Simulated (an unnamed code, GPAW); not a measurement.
# A Ti chain with an Ag atom bridging one bond: relaxation, then transmission at several levels

Aim: the conductance of a Ti chain with an Ag atom bridging one bond after relaxation, and whether geometry, basis or functional moves it most.

Program: GPAW 26.7.0 and the unnamed code. Level of theory: unnamed-code plane waves; relaxation of the junction with the lead ends held, in the first sound run; inputs show where later runs differ. Results are calculated unless marked as measured.

Most raw output is cut from this account.

### 1. The structure

The cell holds 17 atoms: 16 Ti and 1 Ag. Cell: a = 9.000 Å, b = 9.000 Å, c = 37.000 Å, α = 90.0°, β = 90.0°, γ = 90.0°. Regions: left lead, 8 atoms (8 Ti); channel, 1 atom (1 Ag); right lead, 8 atoms (8 Ti). Vacuum lies along a and b. The structure is stacked along c, and the current runs across the ab planes.

### 2. Relaxing the atoms

Transmission follows bond lengths closely, so the atoms between the held lead ends are relaxed first, from a slightly shaken start that lets symmetry break.

File input.yaml:

```yaml
crystal:
  lattice:
    - [9.0, 0.0, 0.0]
    - [0.0, 9.0, 0.0]
    - [0.0, 0.0, 37.0]
  atoms:
    - { symbol: Ti, position: [0.5, 0.5, 0.0310810811] }
    - { symbol: Ti, position: [0.5, 0.5, 0.0932432432] }
    - { symbol: Ti, position: [0.5, 0.5, 0.1554054054] }
    - { symbol: Ti, position: [0.5, 0.5, 0.2175675676] }
    - { symbol: Ti, position: [0.5, 0.5, 0.2797297297] }
    - { symbol: Ti, position: [0.5, 0.5, 0.3418918919] }
    - { symbol: Ti, position: [0.5036708748, 0.5011281043, 0.4036162393] }
    - { symbol: Ti, position: [0.4957991938, 0.4936845958, 0.4662313283] }
    - { symbol: Ag, position: [0.7307646327, 0.4970928135, 0.4998200247] }
    - { symbol: Ti, position: [0.4998271799, 0.4924107239, 0.5345339026] }
    - { symbol: Ti, position: [0.493243848, 0.506198747, 0.596424785] }
    - { symbol: Ti, position: [0.5, 0.5, 0.6581081081] }
    - { symbol: Ti, position: [0.5, 0.5, 0.7202702703] }
    - { symbol: Ti, position: [0.5, 0.5, 0.7824324324] }
    - { symbol: Ti, position: [0.5, 0.5, 0.8445945946] }
    - { symbol: Ti, position: [0.5, 0.5, 0.9067567568] }
    - { symbol: Ti, position: [0.5, 0.5, 0.9689189189] }
kpoints:
  mp_grid: { grid: [1, 1, 2] }
hamiltonian:
  xc: pbe
scf:
  occupations: { method: fermi_dirac, width: 0.1 }
relax:
  f_tol: 0.03
  max_steps: 80
  constraints: [{ sites: [0, 1, 2, 3, 4, 5, 11, 12, 13, 14, 15, 16] }]
```

Started as:

```sh
$ dft run input.yaml --threads 4 --pin off --max-ram 8192MiB --backend cpu --events-out ev --progress --plain --runs-dir out
```

Wall time 4.6 min (4 threads of AMD EPYC 9R14 (Zen 4), shared host); peak memory 4.5 GiB; 17 min of CPU time.

Step by step (22 of 31):

| step | energy less that of the first step (eV) | largest force component (eV/Å) |
| --- | --- | --- |
| 1 | 0.0000 | 2.6122 |
| 2 | -0.4028 | 0.5876 |
| 4 | -1.0203 | 1.3294 |
| 5 | -1.5333 | 0.9508 |
| 7 | -1.6898 | 0.5596 |
| 8 | -1.7676 | 0.2813 |
| 10 | -1.8500 | 0.1404 |
| 11 | -1.9071 | 0.1713 |
| 12 | -1.9636 | 0.1797 |
| 14 | -2.0459 | 0.0816 |
| 15 | -2.0614 | 0.0708 |
| 17 | -2.0662 | 0.0662 |
| 18 | -2.0668 | 0.0931 |
| 20 | -2.0711 | 0.0083 |
| 21 | -2.0732 | 0.0729 |
| 22 | -2.0740 | 0.0694 |
| 24 | -2.0763 | 0.0444 |
| 25 | -2.0770 | 0.0364 |
| 27 | -2.0778 | 0.0413 |
| 28 | -2.0782 | 0.0221 |
| 30 | -2.0785 | 0.0134 |
| 31 | -2.0786 | 0.0124 |

Relaxation step 6 was tried and not accepted.

The atoms that moved most (Å):

| atom | dx | dy | dz | length |
| --- | --- | --- | --- | --- |
| Ag9 | -0.762 | 1.371 | -0.883 | 1.800 |
| Ti8 | -0.061 | -0.047 | -1.409 | 1.411 |
| Ti7 | 0.858 | 0.912 | -0.482 | 1.342 |
| Ti11 | 0.078 | -0.044 | -1.278 | 1.281 |
| Ti10 | -0.365 | -0.299 | -0.825 | 0.950 |

This step gave:

- free energy: -47528.8974 eV
- smearing term TS: 1.799 eV
- symmetry operations: 1

The relaxation lowered the energy of the cell by 2.08 eV.

### 3. Plane waves, PBE

Plane waves give the reference curve, free of the bias of atom-centred orbitals.

This step: unnamed-code plane waves; Landauer transmission by layers, zero bias (unnamed code).

File input.yaml:

```yaml
crystal:
  lattice:
    - [9.0, 0.0, 0.0]
    - [0.0, 9.0, 0.0]
    - [0.0, 0.0, 37.0]
  atoms:
    - { symbol: Ti, position: [0.5, 0.5, 0.0310810811] }
    - { symbol: Ti, position: [0.5, 0.5, 0.0932432432] }
    - { symbol: Ti, position: [0.5, 0.5, 0.1554054054] }
    - { symbol: Ti, position: [0.5, 0.5, 0.2175675676] }
    - { symbol: Ti, position: [0.5, 0.5, 0.2797297297] }
    - { symbol: Ti, position: [0.5, 0.5, 0.3418918919] }
    - { symbol: Ti, position: [0.59905059, 0.6024352577, 0.3905969994] }
    - { symbol: Ti, position: [0.4890579547, 0.4884688004, 0.4281601496] }
    - { symbol: Ag, position: [0.646092561, 0.6494309033, 0.4759653211] }
    - { symbol: Ti, position: [0.4592945476, 0.4592360437, 0.5122478501] }
    - { symbol: Ti, position: [0.5018973415, 0.5012875262, 0.561892188] }
    - { symbol: Ti, position: [0.5, 0.5, 0.6581081081] }
    - { symbol: Ti, position: [0.5, 0.5, 0.7202702703] }
    - { symbol: Ti, position: [0.5, 0.5, 0.7824324324] }
    - { symbol: Ti, position: [0.5, 0.5, 0.8445945946] }
    - { symbol: Ti, position: [0.5, 0.5, 0.9067567568] }
    - { symbol: Ti, position: [0.5, 0.5, 0.9689189189] }
kpoints:
  mp_grid: { grid: [1, 1, 2] }
hamiltonian:
  xc: pbe
scf:
  occupations: { method: fermi_dirac, width: 0.1 }
output:
  transmission:
    leads: [[0, 1]]
    e_range: [-2, 2]
    de: 0.025
    kmesh: [1, 1]
    reduced_basis: true
  write_potential: true
  write_density: true
  volumetric_format: npy
  elf: true
```

Wall time 3.2 min (4 threads); peak memory 4.6 GiB.

Numbers from this step:

```
free energy                                             : -47528.8978 eV
lead level                                              : 0 eV from the Fermi level
transmission at the Fermi level (one spin)              : 0.6102
open channels of the lead at the Fermi level (one spin) : 6
step of the potential along the lead                    : 17.2 meV
offset of the lead                                      : 0 Å
filling of the lead less its bulk value, in size        : 26.8 meV
conductance                                             : 0.6404 G₀
```

One spin. The transmission, zone mean by energy, zero at the Fermi level:

| energy (eV) | transmission, zone mean |
| --- | --- |
| -2.000 | 0.0328 |
| -1.900 | 0.0415 |
| -1.800 | 0.0494 |
| -1.700 | 0.0509 |
| -1.600 | 0.0318 |
| -1.500 | 0.00596 |
| -1.400 | 0.569 |
| -1.300 | 0.641 |
| -1.200 | 0.666 |
| -1.100 | 0.703 |
| -1.000 | 0.766 |
| -0.900 | 0.990 |
| -0.825 | 2.05 |
| -0.800 | 1.32 |
| -0.700 | 1.08 |
| -0.600 | 1.04 |
| -0.500 | 0.992 |
| -0.400 | 0.900 |
| -0.300 | 0.772 |
| -0.200 | 0.652 |
| -0.100 | 0.547 |
| 0.000 | 0.610 |
| 0.100 | 0.788 |
| 0.200 | 1.38 |
| 0.300 | 0.669 |
| 0.400 | 0.669 |
| 0.500 | 0.815 |
| 0.575 | 1.07 |
| 0.600 | 1.03 |
| 0.700 | 0.469 |
| 0.800 | 0.528 |
| 0.900 | 0.556 |
| 1.000 | 0.493 |
| 1.100 | 0.593 |
| 1.200 | 0.672 |
| 1.300 | 0.824 |
| 1.400 | 0.678 |
| 1.500 | 0.909 |
| 1.575 | 1.00 |
| 1.600 | 0.966 |
| 1.700 | 0.576 |
| 1.800 | 0.887 |
| 1.850 | 1.00 |
| 1.900 | 0.886 |
| 2.000 | 0.920 |

One spin. The open channels, zone mean by energy, zero at the Fermi level:

| energy (eV) | open channels, zone mean |
| --- | --- |
| -2.000 | 1 |
| -1.900 | 1 |
| -1.800 | 1 |
| -1.700 | 1 |
| -1.600 | 1 |
| -1.500 | 1 |
| -1.400 | 1 |
| -1.300 | 1 |
| -1.200 | 3 |
| -1.100 | 3 |
| -1.000 | 3 |
| -0.900 | 4 |
| -0.800 | 4 |
| -0.700 | 4 |
| -0.600 | 4 |
| -0.500 | 4 |
| -0.400 | 4 |
| -0.300 | 4 |
| -0.200 | 4 |
| -0.100 | 4 |
| 0.000 | 6 |
| 0.100 | 6 |
| 0.200 | 6 |
| 0.300 | 6 |
| 0.400 | 6 |
| 0.500 | 6 |
| 0.600 | 6 |
| 0.700 | 6 |
| 0.800 | 6 |
| 0.900 | 6 |
| 1.000 | 8 |
| 1.100 | 4 |
| 1.200 | 4 |
| 1.300 | 4 |
| 1.400 | 4 |
| 1.500 | 4 |
| 1.600 | 4 |
| 1.700 | 2 |
| 1.800 | 2 |
| 1.900 | 2 |
| 2.000 | 2 |

Crystal 0, spin -, k parallel (0, 0); distinct values, listed up to 1.5 1/Å. Table of Im kz of the slowest decaying states by energy, zero at the Fermi level:

| energy (eV) | decay 1 (Å⁻¹) | decay 2 (Å⁻¹) | decay 3 (Å⁻¹) | decay 4 (Å⁻¹) |
| --- | --- | --- | --- | --- |
| -2.000 | 0.427 | 0.428 | 0.484 | 0.913 |
| -1.800 | 0.364 | 0.364 | 0.431 | 0.872 |
| -1.600 | 0.284 | 0.284 | 0.371 | 0.828 |
| -1.400 | 0.166 | 0.166 | 0.302 | 0.781 |
| -1.200 | 0.216 | 0.728 | 0.739 | 0.900 |
| -1.000 | 0.0571 | 0.670 | 0.681 | 0.868 |
| -0.800 | 0.604 | 0.615 | 0.834 | 0.834 |
| -0.600 | 0.527 | 0.538 | 0.798 | 0.798 |
| -0.400 | 0.432 | 0.444 | 0.760 | 0.760 |
| -0.200 | 0.301 | 0.318 | 0.719 | 0.719 |
| 0.000 | 0.674 | 0.674 | 0.901 | 1.05 |
| 0.200 | 0.625 | 0.625 | 0.871 | 1.02 |
| 0.400 | 0.568 | 0.568 | 0.840 | 0.993 |
| 0.600 | 0.499 | 0.499 | 0.807 | 0.963 |
| 0.800 | 0.404 | 0.404 | 0.773 | 0.932 |
| 1.000 | 0.737 | 0.900 | 1.06 | 1.11 |
| 1.200 | 0.264 | 0.264 | 0.699 | 0.868 |
| 1.400 | 0.305 | 0.305 | 0.660 | 0.833 |
| 1.600 | 0.324 | 0.324 | 0.617 | 0.798 |
| 1.800 | 0.259 | 0.261 | 0.332 | 0.332 |
| 2.000 | 0.333 | 0.333 | 0.372 | 0.374 |

Crystal 0, spin -, k parallel (0, 0). Re kz of states that move upwards against energy, zero at the Fermi level; 7 of 8 lines:

| energy (eV) | channel 1 (Å⁻¹) | channel 2 (Å⁻¹) | channel 3 (Å⁻¹) | channel 4 (Å⁻¹) | channel 5 (Å⁻¹) | channel 6 (Å⁻¹) | channel 7 (Å⁻¹) |
| --- | --- | --- | --- | --- | --- | --- | --- |
| -2.000 | 0.289 | - | - | - | - | - | - |
| -1.800 | 0.343 | - | - | - | - | - | - |
| -1.600 | 0.392 | - | - | - | - | - | - |
| -1.400 | 0.438 | - | - | - | - | - | - |
| -1.200 | -1.20 | -1.20 | 0.482 | - | - | - | - |
| -1.000 | -1.08 | -1.08 | 0.524 | - | - | - | - |
| -0.800 | -0.988 | -0.987 | 0.197 | 0.566 | - | - | - |
| -0.600 | -0.913 | -0.913 | 0.281 | 0.606 | - | - | - |
| -0.400 | -0.846 | -0.846 | 0.344 | 0.646 | - | - | - |
| -0.200 | -0.783 | -0.783 | 0.396 | 0.685 | - | - | - |
| 0.000 | -0.722 | -0.722 | 0.0329 | 0.101 | 0.442 | 0.723 | - |
| 0.200 | -0.661 | -0.661 | 0.331 | 0.343 | 0.482 | 0.761 | - |
| 0.400 | -0.597 | -0.597 | 0.475 | 0.483 | 0.519 | 0.798 | - |
| 0.600 | -0.526 | -0.526 | 0.554 | 0.594 | 0.600 | 0.835 | - |
| 0.800 | -0.435 | -0.435 | 0.586 | 0.703 | 0.708 | 0.871 | - |
| 1.000 | -0.169 | -0.159 | 0.0268 | 0.0616 | 0.618 | 0.810 | 0.813 |
| 1.200 | 0.648 | 0.921 | 0.925 | 0.942 | - | - | - |
| 1.400 | 0.677 | 0.978 | 1.05 | 1.05 | - | - | - |
| 1.600 | 0.706 | 1.01 | 1.26 | 1.26 | - | - | - |
| 1.800 | 0.734 | 1.05 | - | - | - | - | - |
| 2.000 | 0.762 | 1.09 | - | - | - | - | - |

The electrostatic potential energy of an electron (with the applied field's), less the Fermi level, planar mean oscillates, so the rows of the table below give means over windows of 2.37 Å about each position, cut where the curve ends. Its first 14 maxima inside the range that stand out by 2 % of the span (Å: eV): 2.4: 3.06, 4.6: 3.07, 7.0: 3.06, 9.2: 3.06, 11.5: 3.08, 13.6: 2.39, 15.1: 1.63, 16.7: 2.44, 19.8: 2.74, 22.5: 3.39, 25.5: 3.18, 27.8: 3.05, 30.0: 3.08, 32.4: 3.07. Its first 14 minima: 1.2: 1.76, 3.4: 1.77, 5.8: 1.76, 8.0: 1.77, 10.4: 1.73, 12.7: 1.74, 14.7: 1.58, 15.7: 1.53, 18.8: 1.63, 20.9: 1.78, 24.3: 1.68, 26.6: 1.81, 29.0: 1.76, 31.2: 1.77.

Electrostatic potential energy of an electron (with the applied field's), less the Fermi level, planar mean against z; means over each step:

z (Å), electrostatic potential energy of an electron (with the applied field's), less the Fermi level, planar mean (eV) and a bar from the least value:
```
     1.19       2.43 ################
     3.56       2.43 ################
     5.93       2.42 ################
     8.29       2.42 ################
    10.67       2.41 ################
    13.04       2.10 #########
    15.41       1.70 
    17.77       1.89 ####
    20.14       2.16 ##########
    22.52       3.06 ##############################
    24.89       2.42 ################
    27.25       2.42 ################
    29.62       2.41 ################
    32.00       2.40 ################
    34.37       2.39 ###############
    36.74       2.21 ###########
```

The valence density, planar mean oscillates, so the rows of the table below give means over windows of 2.22 Å about each position, cut where the curve ends. Its first 14 maxima inside the range that stand out by 2 % of the span (Å: e/Å³): 1.2: 0.132, 3.4: 0.131, 5.8: 0.132, 8.0: 0.131, 10.4: 0.131, 12.7: 0.135, 14.5: 0.144, 15.8: 0.144, 17.6: 0.244, 18.9: 0.139, 20.7: 0.132, 24.4: 0.130, 26.6: 0.132, 29.0: 0.131. Its first 14 minima: 2.4: 0.0207, 4.6: 0.0206, 7.0: 0.0206, 9.2: 0.0207, 11.5: 0.0207, 13.6: 0.0322, 15.1: 0.0605, 16.7: 0.0387, 18.4: 0.0800, 19.8: 0.0356, 22.5: 0.00688, 25.5: 0.0221, 27.8: 0.0202, 30.0: 0.0208.

Valence density, planar mean against z; means over each step:

| z (Å) | valence density, planar mean (e/Å³) |
| --- | --- |
| 1.11 | 0.0660 |
| 3.33 | 0.0660 |
| 5.55 | 0.0659 |
| 7.77 | 0.0659 |
| 9.99 | 0.0656 |
| 12.21 | 0.0673 |
| 14.43 | 0.0849 |
| 16.65 | 0.122 |
| 18.87 | 0.104 |
| 21.09 | 0.0639 |
| 23.31 | 0.0381 |
| 25.53 | 0.0627 |
| 27.75 | 0.0618 |
| 29.97 | 0.0623 |
| 32.19 | 0.0625 |
| 34.41 | 0.0630 |
| 36.63 | 0.0829 |

Electrostatic potential energy in the ca plane at fractional y = 0.488, with atoms of Ti within 0.2 Å of it. With pseudopotentials it is smooth inside the atoms' cores, unlike the true potential.

Values in eV, 13 rows by 16 columns, each cell a mean:
```
  2   2   2   2   2   2   2   2   2   2   2   2   2   2   2   2
  2   2   2   2   2   2   2   2   2   2   2   2   2   2   2   2
  2   2   2   2   2   1   1   2   2   2   2   2   2   2   2   2
  1   1   1   1   1  -1  -1   1   1   1   2   1   0   1   1   0
 -2  -4  -3  -2  -4  -5  -4  -3   0   0   0  -2  -5   0   0  -5
-12 -26 -18 -19 -25  -7 -13 -25  -5  -4 -13 -16 -28  -4  -2 -26
-19 -34 -26 -26 -34  -5 -21 -37  -9 -12 -35 -29 -36  -7  -4 -34
 -8 -19 -13 -12 -19  -1 -11 -25  -4 -11 -33 -15 -20  -3  -1 -19
  0  -2  -1  -1  -2   1  -2  -4   0  -2  -9  -2  -2   0   1  -2
  1   1   1   1   1   1   1   0   1   1   0   1   1   2   1   1
  2   2   2   2   2   2   1   1   2   1   1   2   2   2   2   2
  2   2   2   2   2   2   2   2   2   2   2   2   2   2   2   2
  2   2   2   2   2   2   2   2   2   2   2   2   2   2   2   2
```
Columns run along c (16.0 Å, from fractional 0.24 to 0.67 of the cell; values clipped at the 3rd and 97th percentile), rows up along a (9.0 Å). Atoms in or near the plane, at fractional coordinates: Ti at (0.28, 0.50), Ti at (0.34, 0.50), Ti at (0.43, 0.49), Ti at (0.56, 0.50), Ti at (0.66, 0.50).

Valence density in the ca plane at fractional y = 0.488, with atoms of Ti within 0.2 Å of it. It is the smooth field of the valence electrons, not physical close to the nuclei.

Ten steps, logarithmic in the rise over the least value, from '0' (0.00 × 1e0 e/Å³) to '9' (9.57 × 1e0 e/Å³), each cell a mean:
```
00000000000000000000000000000000000000000000
00000000000000000000000000000000000000000000
00000000000000000000000000000000000000000000
00000000000000000000000000000000000000000000
00000000000000000000000000000000000000000000
00000000000000000000000000000000000000000000
00000000000000000000000111000000000000000000
00000000001111111111111111110000000000000000
11111111111222222222211111111111111100000111
32234532234543333334432111112223455311111245
63368874358875333367863222234444788631112478
74489985469996323479984222478765899731112699
64479974368985322479984222589975899731112589
43356753346763222257863212479864576421111367
22222222222221111123432111256643332110001122
11111011111000000001111111122222111000000000
00000000000000000000000000000011100000000000
00000000000000000000000000000000000000000000
00000000000000000000000000000000000000000000
00000000000000000000000000000000000000000000
00000000000000000000000000000000000000000000
00000000000000000000000000000000000000000000
00000000000000000000000000000000000000000000
00000000000000000000000000000000000000000000
```
Columns run along c (16.0 Å, from fractional 0.24 to 0.67 of the cell), rows up along a (9.0 Å). Atoms in or near the plane, at fractional coordinates: Ti at (0.28, 0.50), Ti at (0.34, 0.50), Ti at (0.43, 0.49), Ti at (0.56, 0.50), Ti at (0.66, 0.50).

ELF in the ca plane at fractional y = 0.488, with atoms of Ti within 0.2 Å of it. It is the smooth field of the valence electrons, not physical close to the nuclei.

Ten even steps from '0' (0.00) to '9' (0.81), each cell a mean:
```
00000000000000000000000000000000000000000000
00000000000000000000000000000000000000000000
00000000011111000000000000000000000000000000
11100001122332100001111111100000000000000001
23210012233443100012222222111111100001111111
35421123444564200124432222221222210012332212
46631135654565200135543333222344210124554212
47631026643465310246543333333465200125775211
26520014521134322355323333333464100125874100
24334433323443323344311343211343345314873234
53367663247674333257651243123434667623862476
63363263255155344364274242366643614633852551
63365463256464365364264342474552646733852574
43346653446752376247773453486653565313862366
25521124632111487213433673266544421014873111
37630026751001587200014774111137741014774100
57741136863102576200025874100148973213554211
46631135652111344200125664100269985212232212
34421123432101222100013442100258985211111112
12210011211000011000011221000247764210000001
01000000000000000000000000000124542100000000
00000000000000000000000000000011221000000000
00000000000000000000000000000000000000000000
00000000000000000000000000000000000000000000
```
Columns run along c (16.0 Å, from fractional 0.24 to 0.67 of the cell), rows up along a (9.0 Å). Atoms in or near the plane, at fractional coordinates: Ti at (0.28, 0.50), Ti at (0.34, 0.50), Ti at (0.43, 0.49), Ti at (0.56, 0.50), Ti at (0.66, 0.50).

The largest of the program's own error estimates on the conductance is 21 %. T at the Fermi level is 0.610 of 6 open channels a spin.

(Part 1 of 2 ends here.)

[Logs are printed without paths, hosts, clocks, repeated set-up lines and the standing remarks that a program may print on its own settings, such as how far it seeks lower states.]

[Hosts, paths, dates, database ids (printed as entryN), source tags and the programs' standing remarks are cut or masked in the printed files.]
